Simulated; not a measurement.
# 1T-GeCl2 monolayer in a perpendicular field, part 2 of 2

Aim: how the 1T-GeCl2 monolayer screens a field along its normal, and what the field does to its bands. A positive field points along +c.

Plane-wave DFT, PBE-D3(BJ), built-in PAW.

So far, gap on the k-mesh (eV): step 2 (relaxation) 2.71.

## (3) Single point, field 0

A sawtooth potential applies the field, turning back in the middle of the vacuum. With the dipole correction the typed value is the field outside the slab. The induced dipole is small, so the SCF threshold is tight.

The cell differs from the one that the last finished run ended in (c 36.188 → 20.989 Å).

input.yaml reads:

```yaml
crystal:
  lattice:
    - [3.8856795667, 0.0, 0.0]
    - [-1.9428397834, 3.3650972157, 0.0]
    - [0.0, 0.0, 20.9889725387]
  atoms:
    - { symbol: Cl, position: [0.6666666667, 0.3333333333, 0.428796597] }
    - { symbol: Ge, position: [0.0, 0.0, 0.5] }
    - { symbol: Cl, position: [0.3333333333, 0.6666666667, 0.571203403] }
kpoints:
  mp_grid: { grid: [18, 18, 1] }
  band_path:
    path: [[0, 0, 0], [0.5, 0, 0], [0.33333333, 0.33333333, 0], [0, 0, 0]]
    npoints: 16
hamiltonian:
  xc: pbe
  dispersion: d3bj
scf:
  occupations: { method: fermi_dirac, width: 0.02585 }
  convergence: { dr2_threshold: 1.0e-10 }
efield:
  axis: 3
  dipole_correction: true
  ramp_position: 0.97
  ramp_width: 0.06
  amplitude: 0
output:
  dos: { projected: true, e_range: [-6, 5] }
  write_potential: true
  write_density: true
  volumetric_format: npy
  elf: true
```

The run is started by

```sh
dft run input.yaml --threads 2 --pin off --max-ram 3072MiB --backend cpu --events-out ev --progress --plain --runs-dir out
```

Numbers of over 12 decimals in the logs are rounded to 6 here.

Output:

```text
[...]
Crystal: 3 atoms, lattice volume = 274.445 Å³
Basis set: ecut = 420 eV, 5399 PW (Γ)
Bands: 18, of which v1, the nominal top of the filled ones, is band 14 counted from 1 (13 counted from 0)
Symmetry: 6 space group operations
k-points: 37 of 324 (time reversal used)
[...]
SCF iter   1: F=—  HF=-6456.725136 eV  |F-HF|=—  |Δ(HF+E_count)|=         —  Δρ=7.64e-4  dr2=2.36e-3  ethr=1.77e-3  p=0.000 e·Å  D=2.43e-14 V/Å  ΔV_dip=-0.00 eV  dr2_dipole=1.51e-10  V_vac-E_F(+/−)=5.76/5.76 eV  ⟨swp⟩=8.4  Hψ=3885  notcnv=0
efield: sawtooth ramp at fractional position 0.9700 (set: `efield.ramp_position`, or a place that a band, a saddle search or an elastic batch's reference lends), width 0.0600; the density the first Hamiltonian is built on has a dipole p = 0.000 e·Å; the dipole correction subtracts the counter field D = 2.43e-14 V/Å, which shifts the + side's vacuum level by -0.00 eV against the − side's; the planar-averaged density in the ramp window peaks in size at 8.8e-6 e/Å³
[...]
SCF iter   2: F=—  HF=-6456.725584 eV  |F-HF|=—  |Δ(HF+E_count)|=   4.48e-4  Δρ=3.38e-4  dr2=3.03e-4  ethr=8.44e-6  p=0.000 e·Å  D=7.05e-6 V/Å  ΔV_dip=-0.00 eV  dr2_dipole=5.57e-9  V_vac-E_F(+/−)=5.67/5.67 eV  ⟨swp⟩=3.0  Hψ=1874  notcnv=0
[...]
SCF iter  10: F=-6456.725843 eV  HF=-6456.725843 eV  |F-HF|=4.73e-11  |Δ(HF+E_count)|=  7.39e-10  Δρ=1.34e-7  dr2=8.09e-11  ethr=1.00e-12  p=0.000 e·Å  D=6.13e-7 V/Å  ΔV_dip=-0.00 eV  dr2_dipole=9.73e-12  V_vac-E_F(+/−)=5.62/5.62 eV  ⟨swp⟩=3.6  Hψ=1783  notcnv=0
[...]
SCF 1 converged in 10 iterations: F = -6456.725843 eV  dr2 = 8.09e-11
[...]
NSCF: frozen V_eff on 49 k-points
efield: sawtooth ramp at fractional position 0.9700 (kept from the solve that this one continues, or follows in the run), width 0.0600; the density the first Hamiltonian is built on has a dipole p = 0.000 e·Å; the dipole correction subtracts the counter field D = 6.13e-7 V/Å, which shifts the + side's vacuum level by -0.00 eV against the − side's; the planar-averaged density in the ramp window peaks in size at 7.5e-6 e/Å³
WARN: The output density's exchange-correlation potential varies sharply where the density is thin. Do not read a vacuum level from v_tot or v_xc, or from such a field of the output density. On a cell that repeats whose density bears no net charge and no dipole along the vacuum's axis use v_es (v_loc + v_h of the components); under efield.dipole_correction with no amplitude use v_es + v_field, which holds any externa [...]
SCF converged after 10 iterations
Free energy (F): -6456.725843 eV
[...]
Internal energy: -6456.725843 eV  (E = F + TS)
E sigma→0 (E₀):  -6456.725843 eV
Fermi energy:    -2.786524 eV
Dipole field:    D = -0.000003 V/Å  (p = -0.000005 e·Å, saw-weighted, corrected)
Work function:   Φ+ = 5.6210 eV   Φ− = 5.6209 eV
Levels:          The Fermi level and band energies are counted from a zero that moves with the ramp; work functions are not
[...]
--- Band table (eV; the first three rows and the last of 37) ---
  k-point 0: bands = [... 10 lower, -5.9386, -5.8501, -5.8501, -4.7378, -1.4677, -0.0569, -0.0569, 2.3530]
  k-point 1: bands = [... 10 lower, -5.9382, -5.8851, -5.8014, -4.6405, -1.3643, -0.0972, -0.0248, 2.4118]
  k-point 2: bands = [... 10 lower, -6.0505, -5.9270, -5.7587, -4.4556, -1.1089, -0.1610, 0.0638, 2.5651]
  k-point 36: bands = [... 10 lower, -7.3294, -5.9667, -5.9667, -4.1810, 0.4265, 0.4265, 0.9304, 4.6236]
```

Run time: 11 s. Hardware: 2 threads of Arm Neoverse V2, shared host; peak memory 0.6 GiB; 22 s of CPU time.

The column dr2 measures how far the density is from self-consistency, as an energy; F and HF (Harris–Foulkes) agree once it is small.

Numbers from this step:

* dipole along the normal: -4.50e-6 e·Å
* gap along the path: 2.713 eV
* smallest direct gap along the path: 3.270 eV
* ionisation energy, upper face: 7.015 eV
* electron affinity, upper face: 4.302 eV
* gap, the smaller of path and mesh: 2.713 eV

Running mean over a fixed 2.8 Å (it still follows the layers) of the planar mean; the ramp of the sawtooth is left out. Electron's electrostatic potential energy less the Fermi level against z:

z (Å), electron's electrostatic potential energy less the Fermi level (eV) and a bar from the least value:
```
      3.0       5.62 ##############################
      3.5       5.62 ##############################
      4.0       5.62 ##############################
      4.5       5.62 ##############################
      5.0       5.62 ##############################
      5.5       5.62 ##############################
      6.0       5.60 ##############################
      6.5       5.53 ##############################
      7.0       5.14 #############################
      7.5       3.77 ########################
      8.0       1.94 ###################
      8.5       0.38 ##############
      9.0      -1.46 ########
      9.5      -3.35 ###
     10.0      -4.15 
     10.5      -4.18 
     11.0      -4.15 
     11.5      -3.31 ###
     12.0      -1.41 ########
     12.5       0.42 ##############
     13.0       1.98 ###################
     13.5       3.81 ########################
     14.0       5.16 #############################
     14.5       5.53 ##############################
     15.0       5.61 ##############################
     15.5       5.62 ##############################
     16.0       5.62 ##############################
     16.5       5.62 ##############################
     17.0       5.62 ##############################
     17.5       5.62 ##############################
     18.0       5.62 ##############################
```

The density of states has structure finer than the step of the table below, so its rows give means over 0.2 eV, whole bins alone (the curve runs from -6 to 3.29 eV). Peaks (eV: height): -5.04: 5.17, -3.99: 11.6, -3.13: 18.7, -3.02: 28.8, -1.45: 13.4, 3.21: 8.67.

Table of density of states by energy, zero at the Fermi level of the run, which the smearing sets inside the gap; means over each step:

| energy (eV) | density of states (states/eV a cell) |
| --- | --- |
| -5.6 | 0 |
| -5.4 | 1.02 |
| -5.2 | 2.58 |
| -5.0 | 2.85 |
| -4.8 | 2.11 |
| -4.6 | 2.12 |
| -4.4 | 2.89 |
| -4.2 | 4.01 |
| -4.0 | 5.50 |
| -3.8 | 2.73 |
| -3.6 | 1.98 |
| -3.4 | 2.98 |
| -3.2 | 9.58 |
| -3.0 | 9.69 |
| -2.8 | 0 |
| -2.6 | 0 |
| -2.4 | 0 |
| -2.2 | 0 |
| -2.0 | 0.143 |
| -1.8 | 1.96 |
| -1.6 | 4.11 |
| -1.4 | 3.86 |
| -1.2 | 0 |
| -1.0 | 0 |
| -0.8 | 0 |
| -0.6 | 0 |
| -0.4 | 0 |
| -0.2 | 0 |
| 0.0 | 0 |
| 0.2 | 0 |
| 0.4 | 0 |
| 0.6 | 0 |
| 0.8 | 0 |
| 1.0 | 0 |
| 1.2 | 0 |
| 1.4 | 0.180 |
| 1.6 | 0.282 |
| 1.8 | 0.379 |
| 2.0 | 0.717 |
| 2.2 | 2.06 |
| 2.4 | 2.30 |
| 2.6 | 2.79 |
| 2.8 | 2.78 |
| 3.0 | 3.29 |

Projected DOS per atom over height of the atomic layer and energy from the Fermi level. Layers: Cl Ge Cl from below.

Ten even steps from '_' (0.00 states/eV) to '@' (3.99 states/eV), each cell a mean:
```
..%%..
__++__
__--__
______
______
______
______
______
______
______
______
--::--
______
______
::__::
@@__@@
::__::
==..==
::..::
::..::
..__..
______
```
Columns: height of the atomic layer (Å) from 9 to 12.0; rows upwards: energy from the Fermi level (eV) from -5.96 to 3.31.

Electronic bands along the path, in eV, zero at the Fermi level of the run, which the smearing sets inside the gap:

| point | band 11 | band 12 | band 13 | band 14 | band 15 | band 16 | band 17 | band 18 |
| --- | --- | --- | --- | --- | --- | --- | --- | --- |
| Γ | -3.15 | -3.06 | -3.06 | -1.95 | 1.32 | 2.73 | 2.73 | 5.14 |
| halfway | -3.77 | -3.11 | -2.98 | -1.52 | 2.11 | 3.09 | 3.18 | 5.84 |
| M | -3.99 | -3.12 | -3.08 | -1.93 | 2.29 | 3.45 | 3.70 | 5.70 |
| halfway | -4.17 | -3.23 | -3.10 | -1.59 | 2.78 | 3.30 | 3.70 | 6.28 |
| K | -4.54 | -3.18 | -3.18 | -1.39 | 3.21 | 3.21 | 3.72 | 7.41 |
| halfway | -3.55 | -3.29 | -3.01 | -1.43 | 2.59 | 2.78 | 3.35 | 6.16 |
| Γ | -3.15 | -3.06 | -3.06 | -1.95 | 1.32 | 2.73 | 2.73 | 5.14 |

Electrostatic potential energy in the ca plane at fractional y = 0.000, with atoms of Ge within 0.2 Å of it. With pseudopotentials it is smooth inside the atoms' cores, unlike the true potential.

Ten even steps from '0' (-27 eV) to '9' (3 eV), each cell a mean:
```
99999999999999999999872000058999999999999999
99999999999999999999985100378999999999999999
99999999999999999999987656788999999999999999
99999999999999999999888888888899999999999999
99999999999999999998888999888899999999999999
99999999999999999998888888888899999999999999
99999999999999999999988777888999999999999999
99999999999999999999987423578999999999999999
99999999999999999999873000168999999999999999
99999999999999999999871000048999999999999999
```
Columns run along c (16.0 Å, from fractional 0.08 to 0.85 of the cell; values clipped at the 3rd and 97th percentile), rows up along a (3.9 Å). Atoms in or near the plane, at fractional coordinates: Ge at (0.50, 0.00).

ELF in the ca plane at fractional y = 0.000, with atoms of Ge within 0.2 Å of it. It is the smooth field of the valence electrons, not physical close to the nuclei.

Ten even steps from '0' (0.00) to '9' (0.76), each cell a mean:
```
00000000000000000000145201452000000000000000
00000000000000000001124545531100000000000000
00000000000000000234433344334442100000000000
00000000000000002478874211258875310000000000
00000000000000013589996201489997410000000000
00000000000000002589985201379986410000000000
00000000000000001357653232246764200000000000
00000000000000000012223555432221000000000000
00000000000000000000135423541000000000000000
00000000000000000000145211452000000000000000
```
Columns run along c (16.0 Å, from fractional 0.08 to 0.85 of the cell), rows up along a (3.9 Å). Atoms in or near the plane, at fractional coordinates: Ge at (0.50, 0.00).

Valence density in the ca plane at fractional y = 0.000, with atoms of Ge within 0.2 Å of it. It is the smooth field of the valence electrons, not physical close to the nuclei.

Ten steps, logarithmic in the rise over the least value, from '0' (0 e/Å³) to '9' (36 e/Å³), each cell a mean:
```
00000000000000000000002587310000000000000000
00000000000000000000001233100000000000000000
00000000000000000000000111000000000000000000
00000000000000000000110000001000000000000000
00000000000000000001110000011100000000000000
00000000000000000000110000011100000000000000
00000000000000000000000000000000000000000000
00000000000000000000001111100000000000000000
00000000000000000000001365210000000000000000
00000000000000000000002698410000000000000000
```
Columns run along c (16.0 Å, from fractional 0.08 to 0.85 of the cell), rows up along a (3.9 Å). Atoms in or near the plane, at fractional coordinates: Ge at (0.50, 0.00).

The gap is 2.71 eV, with the valence edge 7.02 eV and the conduction edge 4.30 eV under the upper vacuum level.

## (4) Single point, field 0.1 V/Å

input.yaml: that of step 3 with these lines changed.

```diff
@@ -25,5 +25,4 @@
   ramp_width: 0.06
-  amplitude: 0
+  amplitude: 0.1
 output:
-  dos: { projected: true, e_range: [-6, 5] }
   write_potential: true
@@ -31,2 +30 @@
   volumetric_format: npy
-  elf: true
```

Output:

```text
[...]
Crystal: 3 atoms, lattice volume = 274.445 Å³
Basis set: ecut = 420 eV, 5399 PW (Γ)
Bands: 18, of which v1, the nominal top of the filled ones, is band 14 counted from 1 (13 counted from 0)
Symmetry: 6 space group operations
k-points: 37 of 324 (time reversal used)
[...]
--- Band table (eV; the first three rows and the last of 37) ---
  k-point 0: bands = [... 10 lower, -5.9419, -5.8474, -5.8474, -4.7378, -1.4681, -0.0573, -0.0573, 2.1395]
  k-point 1: bands = [... 10 lower, -5.9385, -5.8844, -5.8005, -4.6405, -1.3647, -0.0976, -0.0252, 2.1865]
  k-point 2: bands = [... 10 lower, -6.0505, -5.9271, -5.7583, -4.4557, -1.1093, -0.1615, 0.0635, 2.3143]
  k-point 36: bands = [... 10 lower, -7.3298, -5.9753, -5.9583, -4.1813, 0.4254, 0.4270, 0.9301, 4.6164]
[key lines of the parts left out:]
SCF converged after 12 iterations
Free energy (F): -6456.727382 eV
Fermi energy:    -2.786837 eV
Dipole field:    D = 0.020296 V/Å  (p = 0.030783 e·Å, saw-weighted, corrected)
```

It took 12 s on 2 threads; peak memory 0.57 GiB.

The dipole is 0.0308 e·Å, and the gap 2.713 eV.

## (5) Single point, field -0.1 V/Å

input.yaml: that of step 4 with these lines changed.

```diff
@@ -25,3 +25,3 @@
   ramp_width: 0.06
-  amplitude: 0.1
+  amplitude: -0.1
 output:
```

Output:

```text
[...]
Crystal: 3 atoms, lattice volume = 274.445 Å³
Basis set: ecut = 420 eV, 5399 PW (Γ)
Bands: 18, of which v1, the nominal top of the filled ones, is band 14 counted from 1 (13 counted from 0)
Symmetry: 6 space group operations
k-points: 37 of 324 (time reversal used)
[...]
--- Band table (eV; the first three rows and the last of 37) ---
  k-point 0: bands = [... 10 lower, -5.9419, -5.8474, -5.8474, -4.7378, -1.4681, -0.0573, -0.0573, 2.1395]
  k-point 1: bands = [... 10 lower, -5.9385, -5.8844, -5.8005, -4.6405, -1.3647, -0.0976, -0.0252, 2.1865]
  k-point 2: bands = [... 10 lower, -6.0505, -5.9271, -5.7583, -4.4557, -1.1093, -0.1615, 0.0635, 2.3143]
  k-point 36: bands = [... 10 lower, -7.3298, -5.9753, -5.9583, -4.1813, 0.4254, 0.4270, 0.9301, 4.6164]
[key lines of the parts left out:]
SCF converged after 12 iterations
Free energy (F): -6456.727382 eV
Fermi energy:    -2.786837 eV
Dipole field:    D = -0.020296 V/Å  (p = -0.030783 e·Å, saw-weighted, corrected)
```

Elapsed: 12 s, on 2 threads; peak memory 0.57 GiB; 25 s of CPU time.

The dipole is -0.0308 e·Å, and the gap 2.713 eV.

## (6) Response, atoms held

This step: plane-wave DFT, PBE-D3(BJ), built-in PAW; response to a field along the normal, atoms held.

The dipoles give the slope, and the difference of two potentials shows where the field is screened.

Numbers from this step:

| Quantity | Value |
| --- | --- |
| equivalent conductor thickness p/(ε₀AE) | 4.260 Å |
| distance between the outer atoms | 2.989 Å |

Dipole of the cell against applied field:

| applied field (V/Å) | dipole of the cell (e·Å) |
| --- | --- |
| -0.1000 | -0.0308 |
| 0.0000 | -4.5e-6 |
| 0.1000 | 0.0308 |

Local field over the applied field, running mean. From the potentials at -0.1 and 0.1 V/Å; running mean over 2.5 Å. Table of local field over applied field by z:

| z (Å) | local field over applied field |
| --- | --- |
| 4.08 | 1.000 |
| 4.52 | 1.000 |
| 4.96 | 0.999 |
| 5.39 | 0.997 |
| 5.83 | 0.991 |
| 6.27 | 0.974 |
| 6.70 | 0.933 |
| 7.14 | 0.852 |
| 7.58 | 0.733 |
| 8.02 | 0.591 |
| 8.45 | 0.444 |
| 8.89 | 0.308 |
| 9.33 | 0.204 |
| 9.77 | 0.141 |
| 10.20 | 0.112 |
| 10.79 | 0.112 |
| 11.22 | 0.141 |
| 11.66 | 0.204 |
| 12.10 | 0.308 |
| 12.54 | 0.444 |
| 12.97 | 0.591 |
| 13.41 | 0.733 |
| 13.85 | 0.852 |
| 14.28 | 0.933 |
| 14.72 | 0.974 |
| 15.16 | 0.991 |
| 15.60 | 0.997 |
| 16.03 | 0.999 |
| 16.47 | 1.000 |
| 16.91 | 1.000 |

Electrons, planar mean, per unit field. The induced electron density by z:

| z (Å) | induced electron density (e/Å³ per V/Å) |
| --- | --- |
| 4.5 | 1.1e-6 |
| 5.0 | 4.2e-6 |
| 5.5 | 1.6e-5 |
| 6.0 | 5.7e-5 |
| 6.5 | 1.9e-4 |
| 7.0 | 5.9e-4 |
| 7.5 | 0.00163 |
| 8.0 | 0.00318 |
| 8.5 | 0.00262 |
| 9.0 | 0.00124 |
| 9.5 | 5.1e-4 |
| 10.0 | -1.9e-4 |
| 10.5 | 9.8e-6 |
| 11.0 | 1.8e-4 |
| 11.5 | -5.3e-4 |
| 12.0 | -0.00127 |
| 12.5 | -0.00266 |
| 13.0 | -0.00315 |
| 13.5 | -0.00160 |
| 14.0 | -5.8e-4 |
| 14.5 | -1.9e-4 |
| 15.0 | -5.5e-5 |
| 15.5 | -1.5e-5 |
| 16.0 | -4.1e-6 |
| 16.5 | -1.1e-6 |

The smaller of the gaps on the path and on the k-mesh, counted as 0 under 0.03 eV. The gap stays at 2.71 eV for applied field from -0.1 to 0.1 V/Å.

By hand: between -0.1 and 0.1 V/Å the dipole changes by 0.06157 e·Å, a slope of 0.3078 e·Å²/V. A perfect conductor of thickness t has p = ε₀AEt, so t = 180.95 × 0.3078 / 13.076 = 4.26 Å (e/ε₀ = 180.95 V·Å, A in Å²).

The induced dipole is that of a conductor 4.26 Å thick.

## (7) Summary of results

```json
{
 "gap without field": "2.71 eV",
 "ionisation energy, upper face": "7.02 eV",
 "electron affinity, upper face": "4.30 eV",
 "equivalent conductor thickness, atoms held": "4.26 Å"
}
```

The induced dipole equals that of a perfect conductor 4.26 Å thick, while the outer atoms lie 2.99 Å apart; an out-of-plane ε follows only once a thickness t is chosen, by 1 − 1/ε = 4.26 Å / t. The gap stays within 0.01 eV of 2.71 eV over the fields run, up to 0.1 V/Å in size. Semilocal functionals give gaps that are too small, and excitons are not included. Spin-orbit coupling is left out.

[Logs are printed without paths, hosts, clocks, repeated set-up lines and the standing remarks that a program may print on its own settings, such as how far it seeks lower states.]

[Hosts, paths, dates, database ids (printed as entryN), source tags and the programs' standing remarks are cut or masked in the printed files.]

[Maps of the electrostatic potential energy from the program leave out the sawtooth potential of an applied field or a dipole correction, so their vacuum need not be flat; planar profiles and work functions include it.]

[The density of states shown here was stored with 400 of the rows of the run's finer table, so its peaks can read low, often by over a quarter, or be missed, and its means over a window can be off by a tenth or more.]
